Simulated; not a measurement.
Computed results, one entry a study.

### 1T-CoBrI bilayer (AA) in a perpendicular field

The cell holds 6 atoms: 2 I, 2 Co and 2 Br. Its edges and angles: a = 3.711 Å, b = 3.711 Å, c = 26.933 Å, α = 90.0°, β = 90.0°, γ = 120.0°. Regions: layer 1: 1T-CoBrI, 3 atoms (1 I, 1 Co and 1 Br); layer 2: 1T-CoBrI, 3 atoms (1 I, 1 Co and 1 Br). Vacuum lies along c.

```xyz
6
Lattice="3.7107 0.0000 0.0000 -1.8553 3.2136 0.0000 0.0000 0.0000 26.9331" Properties=species:S:1:pos:R:3
I     1.8553    1.0712    9.0000
Co    0.0000    0.0000   10.4717
Br    0.0000    2.1424   11.8145
I     1.8553    1.0712   15.1349
Co    0.0000    0.0000   16.5896
Br    0.0000    2.1424   17.9331
```

| Quantity | Value |
| --- | --- |
| method | plane-wave DFT, PBE-D4, built-in PAW (and 2 further levels or steps) |
| program | unnamed code |
| settings of one run | cutoff 420 eV, 18×18×1 k-mesh, smearing width 0.05 eV, collinear spin, 2 layers, stack 1T-CoBrI bilayer (AA), PAW set soft 2, starting moments -0.01 0.98 0.03 0.01 -0.88 -0.02 μB |
| cost | 9 runs, 25 min in all on 4 threads of Arm Neoverse V1, shared host (the runs of this entry) |
| notes | In doubt: warnings of the run leave room for a lower electronic state, so energies may not be the lowest and differences between runs may mislead. The run is spin-polarised, with a total moment of 0.11 μB a cell (absolute 2.17). The program’s warnings: other magnetic order and xc potential rough in thin density. There is no gap over 0.03 eV, with or without the field. Spin-orbit coupling is left out, which matters for the bands of elements this heavy. The program flags that a lower electronic or magnetic state may exist in some of these runs, so differences between them are in doubt. |
| gap without field | none |
| work function, upper face | 5.18 eV |
| step between the vacuum levels | 0.690 eV |
| equivalent conductor thickness, atoms held | 11.2 Å |

The induced dipole equals that of a perfect conductor 11.21 Å thick, while the outer atoms lie 8.93 Å apart. The two faces differ: the vacuum level above lies 0.69 eV higher than the one below.

[Logs are printed without paths, hosts, clocks, repeated set-up lines and the standing remarks that a program may print on its own settings, such as how far it seeks lower states.]

[Hosts, paths, dates, database ids (printed as entryN), source tags and the programs' standing remarks are cut or masked in the printed files.]

[Maps of the electrostatic potential energy from the program leave out the sawtooth potential of an applied field or a dipole correction, so their vacuum need not be flat; planar profiles and work functions include it.]
